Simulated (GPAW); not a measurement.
# Dielectric function and optical constants of Al2Au

Aim: the dielectric function of Al2Au, and the optical constants that follow from it.

Main program and level: GPAW 26.7.0; DFT, PBE, plane-wave PAW (GPAW data sets), scalar-relativistic, RPA, optical limit.

**1. The structure**

It takes space group Fm-3m (No. 225, cubic). The conventional cell has a = 6.000 Å, b = 6.000 Å, c = 6.000 Å, α = 90.00°, β = 90.00°, γ = 90.00°. Nearest to Au lie 8 Al at 2.60 Å. Nearest to Al lie 4 Au at 2.60 Å. Farther neighbours are not listed.

**2. Ground state**

The self-consistent density comes first; it also tells whether there is a gap, which decides the occupations and the need for a Drude term.

This step: DFT, PBE, plane-wave PAW (GPAW data sets), scalar-relativistic, ground state (GPAW 26.7.0).

The input, gs.py:

```python
from ase import Atoms
from ase.dft.bandgap import bandgap
from gpaw import GPAW, PW, FermiDirac

atoms = Atoms(['Au', 'Al', 'Al'],
              cell=[[0.000000000000, 3.000000000000, 3.000000000000],
                    [3.000000000000, 0.000000000000, 3.000000000000],
                    [3.000000000000, 3.000000000000, 0.000000000000]],
              scaled_positions=[[0.000000000000, 0.000000000000, 0.000000000000],
                                [0.750000000000, 0.750000000000, 0.750000000000],
                                [0.250000000000, 0.250000000000, 0.250000000000]],
              pbc=[True, True, True])
atoms.calc = GPAW(mode=PW(500), xc='PBE', kpts={'size': (7, 7, 7), 'gamma': True},
                  occupations=FermiDirac(0.05), maxiter=150, txt='gs.txt')
print('energy (eV)', atoms.get_potential_energy())
print('Fermi level (eV)', atoms.calc.get_fermi_level())
print('valence electrons', atoms.calc.get_number_of_electrons())
print('gap (eV)', bandgap(atoms.calc, output=None)[0])
print('direct gap (eV)', bandgap(atoms.calc, direct=True, output=None)[0])
atoms.calc.write('gs.gpw')
```

Run with:

```
$ OMP_NUM_THREADS=1 python gs.py
```

Numbers of over 12 decimals in the logs are rounded to 6 here.

What it wrote:

```text
__  _  _
 | _ |_)|_||  |
 |__||  | ||/\| - 26.7.0

Versions:
  Python: 3.12.14
  ASE:    3.29.0
  Numpy:  2.5.5
  Scipy:  1.18.1
  Libxc:  7.0.0

Input parameters:
  mode=PW(ecut=500.0),
  kpts=MonkhorstPack(size=(7, 7, 7), gamma=True),
  maxiter=150,
  occupations=Occupations(name='fermi-dirac', width=0.05, fixmagmom=False),
  xc=XC(name='PBE')

Diagonalizing LCAO Hamiltonian
Converting LCAO to pw mode

                     Al

            Al

       Au

Atoms  # Å, Bohr magnetons
|   | symbol |        x |        y |        z |    initial magnetic moments |
| 0 |     Au | 0.000000 | 0.000000 | 0.000000 | ( 0.0000,  0.0000,  0.0000) |
| 1 |     Al | 4.500000 | 4.500000 | 4.500000 | ( 0.0000,  0.0000,  0.0000) |
| 2 |     Al | 1.500000 | 1.500000 | 1.500000 | ( 0.0000,  0.0000,  0.0000) |

Unit cell  # Å
| periodic |        x |        y |        z |  lengths |    angles |
|      yes | 0.000000 | 3.000000 | 3.000000 | 4.242641 | 60.000000 |
|      yes | 3.000000 | 0.000000 | 3.000000 | 4.242641 | 60.000000 |
|      yes | 3.000000 | 3.000000 | 0.000000 | 4.242641 | 60.000000 |

Number of symmetries: 48
Symmetry operations  # r_c * U_cc + t_c -> r_c
|    | kind |            matrix            |
|  0 |  σ   |  1, 0, 0,  1, 0,-1,  1,-1, 0 |
|  1 |  C2  |  1, 0, 0,  1,-1, 0,  1, 0,-1 |
|  2 |  E   |  1, 0, 0,  0, 1, 0,  0, 0, 1 |
|  3 |  σ   |  1, 0, 0,  0, 0, 1,  0, 1, 0 |
|  4 |  C4  |  1, 0,-1,  1, 0, 0,  1,-1, 0 |
|  5 |  S6  |  1, 0,-1,  1,-1, 0,  1, 0, 0 |
|  6 |  σ   |  1, 0,-1,  0, 1,-1,  0, 0,-1 |
|  7 |  C3  |  1, 0,-1,  0, 0,-1,  0, 1,-1 |
|  8 |  S6  |  1,-1, 0,  1, 0, 0,  1, 0,-1 |
|  9 |  C4  |  1,-1, 0,  1, 0,-1,  1, 0, 0 |
| 10 |  C3  |  1,-1, 0,  0,-1, 1,  0,-1, 0 |
| 11 |  σ   |  1,-1, 0,  0,-1, 0,  0,-1, 1 |
| 12 |  σ   |  0, 1, 0,  1, 0, 0,  0, 0, 1 |
| 13 |  C4  |  0, 1, 0,  0, 1,-1, -1, 1, 0 |
| 14 |  C3  |  0, 1, 0,  0, 0, 1,  1, 0, 0 |
| 15 |  S6  |  0, 1, 0, -1, 1, 0,  0, 1,-1 |
| 16 |  C2  |  0, 1,-1,  1, 0,-1,  0, 0,-1 |
| 17 |  σ   |  0, 1,-1,  0, 1, 0, -1, 1, 0 |
| 18 |  S4  |  0, 1,-1,  0, 0,-1,  1, 0,-1 |
| 19 |  C4  |  0, 1,-1, -1, 1, 0,  0, 1, 0 |
| 20 |  C3  |  0, 0, 1,  1, 0, 0,  0, 1, 0 |
| 21 |  σ   |  0, 0, 1,  0, 1, 0,  1, 0, 0 |
| 22 |  S6  |  0, 0, 1,  0,-1, 1, -1, 0, 1 |
| 23 |  C4  |  0, 0, 1, -1, 0, 1,  0,-1, 1 |
| 24 |  S4  |  0, 0,-1,  1, 0,-1,  0, 1,-1 |
| 25 |  C3  |  0, 0,-1,  0, 1,-1,  1, 0,-1 |
| 26 |  C2  |  0, 0,-1,  0,-1, 0, -1, 0, 0 |
| 27 |  S6  |  0, 0,-1, -1, 0, 0,  0,-1, 0 |
| 28 |  S4  |  0,-1, 1,  1,-1, 0,  0,-1, 0 |
| 29 |  C4  |  0,-1, 1,  0, 0, 1, -1, 0, 1 |
| 30 |  C2  |  0,-1, 1,  0,-1, 0,  1,-1, 0 |
| 31 |  σ   |  0,-1, 1, -1, 0, 1,  0, 0, 1 |
| 32 |  C3  |  0,-1, 0,  1,-1, 0,  0,-1, 1 |
| 33 |  S6  |  0,-1, 0,  0, 0,-1, -1, 0, 0 |
| 34 |  S4  |  0,-1, 0,  0,-1, 1,  1,-1, 0 |
| 35 |  C2  |  0,-1, 0, -1, 0, 0,  0, 0,-1 |
| 36 |  C2  | -1, 1, 0,  0, 1, 0,  0, 1,-1 |
| 37 |  S6  | -1, 1, 0,  0, 1,-1,  0, 1, 0 |
| 38 |  S4  | -1, 1, 0, -1, 0, 1, -1, 0, 0 |
| 39 |  C3  | -1, 1, 0, -1, 0, 0, -1, 0, 1 |
| 40 |  S6  | -1, 0, 1,  0, 0, 1,  0,-1, 1 |
| 41 |  C2  | -1, 0, 1,  0,-1, 1,  0, 0, 1 |
| 42 |  C3  | -1, 0, 1, -1, 1, 0, -1, 0, 0 |
| 43 |  S4  | -1, 0, 1, -1, 0, 0, -1, 1, 0 |
| 44 |  C2  | -1, 0, 0,  0, 0,-1,  0,-1, 0 |
| 45 |  i   | -1, 0, 0,  0,-1, 0,  0, 0,-1 |
| 46 |  σ   | -1, 0, 0, -1, 1, 0, -1, 0, 1 |
| 47 |  C2  | -1, 0, 0, -1, 0, 1, -1, 1, 0 |

BZ-sampling:
  Number of BZ points: 343
  Number of IBZ points: 20

  Monkhorst-Pack size: [7, 7, 7]
  Monkhorst-Pack shift: [0, 0, 0]

K-points  # in reciprocal-cell coordinates
|     |                                coordinates |     weight |
|   0 | (  0.00000000,   0.00000000,   0.00000000) | 0.00291545 |
|   1 | (  0.14285714,   0.14285714,   0.00000000) | 0.01749271 |
|   2 | (  0.14285714,   0.14285714,   0.14285714) | 0.02332362 |
|   3 | (  0.28571429,   0.14285714,   0.14285714) | 0.03498542 |
|   4 | (  0.28571429,   0.28571429,   0.00000000) | 0.01749271 |
|   5 | (  0.28571429,   0.28571429,   0.14285714) | 0.06997085 |
|   6 | (  0.28571429,   0.28571429,   0.28571429) | 0.02332362 |
|   7 | (  0.42857143,  -0.28571429,  -0.28571429) | 0.03498542 |
|   8 | (  0.42857143,   0.28571429,  -0.42857143) | 0.13994169 |
|   9 | (  0.42857143,   0.28571429,  -0.28571429) | 0.06997085 |
| ... |                                            |            |
|  19 | (  0.42857143,   0.42857143,   0.42857143) | 0.02332362 |

Plane wave coefficients: 1383
Cutoff: 500.0 eV

Spin-components: 1 (collinear spins)
Bands:           15
Projectors:      16
Spin-degeneracy: 2
Datatype:        complex128

Parallelization:
  kpt:    1
  domain: 1
  band:   1

Density:
  Valence electrons: 17.0
  Components: 1
  Grid points: [24 24 24]
  Charge: 0.0  # |e|

Potential:
  Grid points: [24 24 24]

species:
  Au:
    name:    Gold
    id:
    Z:       79.0
    valence: 11
    core:    68
    charge:  0.0  # [|e|]
    compensation charges:
      type: gauss
      rc: 0.42  # [Å]
      lmax: 2
    cutoffs:
      filter: 2.33  # [Å]
      core: 2.81  # [Å]
    projectors
    | kind |    occ | energy [eV] | rcut [Å] |
    |   6s |  1.000 |      -5.728 |    1.323 |
    |   6p |  0.000 |      -0.775 |    1.323 |
    |   5d | 10.000 |      -6.891 |    1.323 |
    |    s |        |      21.484 |    1.323 |
    |    p |        |      26.436 |    1.323 |
    |    d |        |      20.321 |    1.323 |

    Using partial waves for Au as LCAO basis

  Al:
    name:    Aluminium
    id:
    Z:       13.0
    valence: 3
    core:    10
    charge:  0.0  # [|e|]
    compensation charges:
      type: gauss
      rc: 0.34  # [Å]
      lmax: 2
    cutoffs:
      filter: 1.91  # [Å]
      core: 2.36  # [Å]
    projectors
    | kind |    occ | energy [eV] | rcut [Å] |
    |   3s |  2.000 |      -7.753 |    1.085 |
    |   3p |  1.000 |      -2.712 |    1.085 |
    |    s |        |      19.459 |    1.085 |
    |    p |        |      24.499 |    1.085 |
    |    d |        |       0.000 |    1.085 |

    Using partial waves for Al as LCAO basis

Reference energy: -529805.117639  # eV

eigensolver:
  PPCG
  Converge bands: occupied
  niter=2

density mixing:
  MSR1-Mixer
  Pratt-step length: 0.05
  Maximum mixing coefficient: 0.75
  Old densities: 10
  SVD Regularization: 0.005
  Good broyden scale: 1.0
  Trust region scale: 1.0
  Backstep threshold: 4.0
  History deletion threshold: 6.0
  Fourier metric: weight=20.0, sigma=0.015

occupation numbers:
  Fermi-Dirac:
    width: 0.0500  # eV

poisson solver:
  ecut: 4000.0  # eV

xc functional:
  name: PBE with 2 nearest neighbor stencil

convergence criteria:
- Maximum [total energy] change in last 3 cyles: 0.0005 eV / valence electron
- Maximum integral of absolute [dens]ity change: 0.0001 electrons / valence electron
- Maximum integral of absolute [eigenst]ate change: 4e-08 eV^2 / valence electron
maximum number of iterations: 150

SCF iterations
|iter     |      energy | eigst |  dens |
|iter:   1||  -13.586732 | +0.40 |       |
|iter:   2||  -13.062864 | -1.65 | -0.78 |
|iter:   3||  -11.949914 | -0.89 | -0.84 |
|iter:   4||  -11.917111 | -2.85 | -1.33 |
|iter:   5||  -11.907838 | -3.22 | -1.64 |
|iter:   6||  -11.907817 | -4.92 | -2.53 |
|iter:   7||  -11.907824c| -5.34 | -2.94 |
|iter:   8||  -11.907823c| -7.04 | -4.01c|
|iter:   9||  -11.907823c| -7.45c| -4.31c|

Converged in 9 steps
SCF loop duration: 9.301 s (1.033 s/step)
Energy contributions relative to reference atoms: (reference = -529805.117639)

Energy contributions:
  Kinetic:          -9.700922
  Coulomb:           9.664269
  Zero:              0.273730
  External:          0.000000
  Xc:              -12.140817
  Entropy:          -0.008165
  Spinorbit:         0.000000
  ----------------------------
  Free energy:     -11.911905
  Extrapolated:    -11.907823

dipole moment: (-21.268021, -21.268021, -21.268021)  # |e|*Ang

Fermi level: 7.444
Eigenvalues  # (at kpt = [0.000, 0.000, 0.000])
| band index |      eig [eV] | occ [0-2] |
|          0 |        -3.097 |     2.000 |
|          1 |         0.848 |     2.000 |
|          2 |         0.848 |     2.000 |
|          3 |         0.848 |     2.000 |
|          4 |         1.777 |     2.000 |
|          5 |         1.777 |     2.000 |
|          6 |         9.777 |     0.000 |
|          7 |        10.399 |     0.000 |
|          8 |        10.399 |     0.000 |
|          9 |        10.399 |     0.000 |
|         10 |        11.354 |     0.000 |
|         11 |        11.354 |     0.000 |
|         12 |        11.354 |     0.000 |
|         13 |        13.277 |     0.000 |
|         14 |        13.277 |     0.000 |

No gap
No difference between direct/indirect transitions

--- standard output ---
energy (eV) -11.907823
Fermi level (eV) 7.443664
valence electrons 17.0
gap (eV) 0.0
direct gap (eV) 0.0
```

Run time: 11 s. Hardware: 1 thread of Arm Neoverse V1, shared host; peak memory 0.16 GiB.

This step gave:

```
energy       : -11.91 eV
Fermi energy : 7.444 eV
electrons    : 17
```

There are states at the Fermi level within the smearing, so the occupations stay smeared and the carriers get a Drude term.

**3. Bands for the response**

The response needs many more empty bands than the density does.

This step: DFT, PBE, plane-wave PAW (GPAW data sets), scalar-relativistic, bands at fixed density (GPAW 26.7.0).

The input, nscf.py:

```python
from ase.dft.bandgap import bandgap
from gpaw import GPAW, FermiDirac

calc = GPAW('gs.gpw').fixed_density(kpts={'size': (16, 16, 16), 'gamma': True}, nbands=43, convergence={'bands': 37},
                                    occupations=FermiDirac(0.05), txt='nscf.txt')
print('gap (eV)', bandgap(calc, output=None)[0])
print('direct gap (eV)', bandgap(calc, direct=True, output=None)[0])
print('top band over the Fermi level (eV)', min(calc.get_eigenvalues(kpt=k)[36] for k in range(len(calc.get_ibz_k_points()))) - calc.get_fermi_level())
calc.write('full.gpw', mode='all')
```

Run with:

```
$ OMP_NUM_THREADS=1 python nscf.py
```

What it wrote:

```text
Diagonalizing LCAO Hamiltonian
Converting LCAO to pw mode
convergence criteria:
- Maximum integral of absolute [eigenst]ate change: 4e-08 eV^2 / valence electron
maximum number of iterations: 150

SCF iterations
|iter     |      energy | eigst |  dens |
|iter:   1||             | +3.51 |       |
|iter:   2||             | +2.06 |       |
|iter:   3||             | +1.18 |       |
|iter:   4||             | +0.27 |       |
|iter:   5||             | -0.51 |       |
|iter:   6||             | -1.26 |       |
|iter:   7||             | -1.96 |       |
|iter:   8||             | -2.64 |       |
|iter:   9||             | -3.33 |       |
|iter:  10||             | -3.99 |       |
|iter:  11||             | -4.65 |       |
|iter:  12||             | -5.29 |       |
|iter:  13||             | -5.92 |       |
|iter:  14||             | -6.50 |       |
|iter:  15||             | -6.99 |       |
|iter:  16||             | -7.44c|       |
SCF steps: 16
  __  _  _
 | _ |_)|_||  |
 |__||  | ||/\| - 26.7.0

Versions:
  Python: 3.12.14
  ASE:    3.29.0
  Numpy:  2.5.5
  Scipy:  1.18.1
  Libxc:  7.0.0

Input parameters:
  mode=PW(ecut=500.0),
  convergence={'bands': 37},
  gpts=array([24, 24, 24]),
  kpts=MonkhorstPack(size=(16, 16, 16), gamma=True),
  maxiter=150,
  nbands=43,
  occupations=Occupations(name='fermi-dirac', width=0.05, fixmagmom=False),
  parallel={},
  xc=XC(name='PBE')

--- standard output ---
gap (eV) 0.0
direct gap (eV) 0.0
top band over the Fermi level (eV) 28.311752
```

Run time: 4.7 min. Hardware: 1 thread; peak memory 0.34 GiB.

**4. Dielectric function, RPA**

Transitions between filled and empty bands, summed over the zone, give the optical response, so mesh, band count and broadening shape it.

The induced potential is part of this response.

This step: DFT, PBE, plane-wave PAW (GPAW data sets), scalar-relativistic, RPA, optical limit (GPAW 26.7.0).

The input, df.py:

```python
from gpaw.response.df import DielectricFunction

df = DielectricFunction('full.gpw', frequencies={'type': 'nonlinear', 'domega0': 0.03, 'omega2': 8},
                        ecut=50,
                        eta=0.1,
                        nbands=37,
                        rate=0.2,
                        txt='df.txt')
for direction in ['x']:
    df.get_dielectric_function(xc='RPA', direction=direction, filename=f'df_{direction}.csv')
```

Run with:

```
$ OMP_NUM_THREADS=1 python df.py
```

What it wrote:

```text
Using integrator: PointIntegrator
NonLinearFrequencyDescriptor(from 0.000 to 43.551 eV, 447 points)
Nonperiodic BCs:  [False False False]
Using integrator: PointIntegrator
NonLinearFrequencyDescriptor(from 0.000 to 43.551 eV, 447 points)
Nonperiodic BCs:  [False False False]
Using integrator: PointIntegrator

Calculating chi0 body with:
    Ground state adapter containing:
    Number of spins: 1
    Number of kpoints: 4096
    Number of irreducible kpoints: 145
    Number of completely occupied states: 6
    Number of partially occupied states: 9

    Linear response parametrization:
    q_c: [0.0, 0.0, 0.0]
    Number of frequency points: 447
    Planewave cutoff: 50.0
    Number of bands: 37
    Number of planewaves: 51
    Broadening (eta): 0.1

Integrating chi0 body.

Symmetries of q_c:
    Direct symmetries (Uq -> q): 48
    Indirect symmetries (TUq -> q): 0
In total 48 allowed symmetries.

145 groups of equivalent kpoints. 96.4599609375% reduction.

Integral kind: spectral function

Calculating chi0 optical extensions with:
    Ground state adapter containing:
    Number of spins: 1
    Number of kpoints: 4096
    Number of irreducible kpoints: 145
    Number of completely occupied states: 6
    Number of partially occupied states: 9

    Linear response parametrization:
    Number of frequency points: 447
    Planewave cutoff: 50.0
    Number of bands: 37
    Number of planewaves: 51
    Broadening (eta): 0.1
Integrating chi0 head and wings.

Symmetries of q_c:
    Direct symmetries (Uq -> q): 48
    Indirect symmetries (TUq -> q): 0
In total 48 allowed symmetries.

145 groups of equivalent kpoints. 96.4599609375% reduction.

Integral kind: spectral function wings

Calculating drude chi0 with:
    Number of frequency points:447
    Plasma frequency decay rate: 0.2 eV

    Ground state adapter containing:
    Number of spins: 1
    Number of kpoints: 4096
    Number of irreducible kpoints: 145
    Number of completely occupied states: 6
    Number of partially occupied states: 9

Symmetries of q_c:
    Direct symmetries (Uq -> q): 48
    Indirect symmetries (TUq -> q): 0
In total 48 allowed symmetries.

145 groups of equivalent kpoints. 96.4599609375% reduction.

Integral kind: intraband
Plasma frequency:
[[8.21+0.j 0.  -0.j 0.  +0.j]
 [0.  -0.j 8.21+0.j 0.  +0.j]
 [0.  -0.j 0.  +0.j 8.21+0.j]]
```

The job ended after 35 s (1 thread; peak memory 0.31 GiB).

This step gave:

* main peak of the optical conductivity above 1 eV, first axis: 3.224 eV
* centre of weight of the strongest loss peak in the window: 16.81 eV

(Continued in part 2 of 2.)

[Machine, clock and banner lines and Python warnings are left out of the logs.]

[Logs are printed without paths, hosts, clocks, repeated set-up lines and the standing remarks that a program may print on its own settings, such as how far it seeks lower states.]

[Hosts, paths, dates, database ids (printed as entryN), source tags and the programs' standing remarks are cut or masked in the printed files.]
